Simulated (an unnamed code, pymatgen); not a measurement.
**From a powder pattern to the unit cell**

Radiation: Cu Kα1 X-rays, λ = 1.54056 Å. One phase. Its formula is AlRu2N.

Simulated with pymatgen: kinematic powder X-ray diffraction, neutral independent atoms without anomalous dispersion, Lorentz-polarisation factor of an unpolarised beam without monochromator; isotropic B of 0.49 Å² (Ru), 0.75 Å² (Al) and 0.89 Å² (N). Listed are the 25 strongest lines between 0° and 105°.

```csv
2θ (°),I
12.949,25.8
26.067,22.9
36.269,20.9
36.881,24.0
39.545,18.1
41.494,100.0
45.209,12.8
54.734,13.8
60.348,16.4
65.245,18.3
66.840,1.5
68.639,3.1
71.517,7.4
73.065,8.7
76.998,2.1
77.372,2.4
79.055,12.6
80.184,2.1
80.342,12.3
82.920,1.7
87.880,3.0
89.321,1.6
90.223,2.9
94.964,4.6
102.534,7.2
```

Q: What are the crystal system, the lattice parameters and the possible space groups?

The lines index on hexagonal axes, where 1/d² = 4(h² + hk + k²)/(3a²) + l²/c². Least squares over the listed lines gives 4/(3a²) = 0.163277 and 1/c² = 0.005357 Å⁻².

| 2θ (°) | 1/d² obs | hkl | 1/d² calc |
| --- | --- | --- | --- |
| 12.949 | 0.02143 | 002 | 0.02143 |
| 26.067 | 0.08572 | 004 | 0.08572 |
| 36.269 | 0.16327 | 100 | 0.16328 |
| 36.881 | 0.16864 | 101 | 0.16863 |
| 39.545 | 0.19287 | 006 | 0.19287 |
| 41.494 | 0.21150 | 103 | 0.21149 |
| 45.209 | 0.24900 | 104 | 0.24900 |
| 54.734 | 0.35615 | 106 | 0.35615 |
| 60.348 | 0.42579 | 107 | 0.42579 |
| 65.245 | 0.48983 | 110 | 0.48983 |
| 66.840 | 0.51127 | 112 | 0.51126 |
| 68.639 | 0.53575 | 0 0 10 | 0.53575 |
| 71.517 | 0.57554 | 114 | 0.57555 |
| 73.065 | 0.59723 | 109 | 0.59723 |
| 76.998 | 0.65310 | 200 | 0.65311 |
| 77.372 | 0.65847 | 201 | 0.65846 |
| 79.055 | 0.68270 | 116 | 0.68270 |
| 80.184 | 0.69903 | 1 0 10 | 0.69903 |
| 80.342 | 0.70132 | 203 | 0.70132 |
| 82.920 | 0.73883 | 204 | 0.73883 |
| 87.880 | 0.81153 | 1 0 11 | 0.81153 |
| 89.321 | 0.83271 | 118 | 0.83271 |
| 90.223 | 0.84598 | 206 | 0.84598 |
| 94.964 | 0.91562 | 207 | 0.91562 |
| 102.534 | 1.02558 | 1 1 10 | 1.02558 |

Cell: a = 2.8576 Å, c = 13.6622 Å; volume 96.6 Å³.

In the true structure no condition holds for general hkl: the lattice is primitive. Further conditions: hhl: l=2n (conditions on zones mark glide planes, those on rows screw axes). Absences alone leave P31c, P-31c, P6_3mc, P-62c and P6_3/mmc; intensities must choose among them.

In the model, 2 formula units of AlRu2N fill the cell, 12.1 Å³ a site, density 8.36 g/cm³.

The structure behind the pattern is AlRu₂N in P6_3/mmc (no. 194):

```
site  atom    x    y       z
  4f    Ru  2/3  1/3  0.9018
  2d    Al  1/3  2/3     3/4
  2a     N    0    0       0
```

The structure is made up (other elements in a known structure type) and was relaxed with DFT (PBE) in that symmetry; it need not be stable.

What the underlying runs cost (AlRu2N), all on 4 threads of AMD EPYC 7B13 (Zen 3), shared host:

| program | run | level | atoms | k-mesh | cutoff | wall time |
| --- | --- | --- | --- | --- | --- | --- |
| pymatgen | X-ray powder pattern | – | – | – | – | 1.4 s |
| unnamed code | cell relaxation | PBE | 8 | 10×10×2 | 420 eV | 13 s |

[Logs are printed without paths, hosts, clocks, repeated set-up lines and the standing remarks that a program may print on its own settings, such as how far it seeks lower states.]

[A formula made up here can match a known compound.]
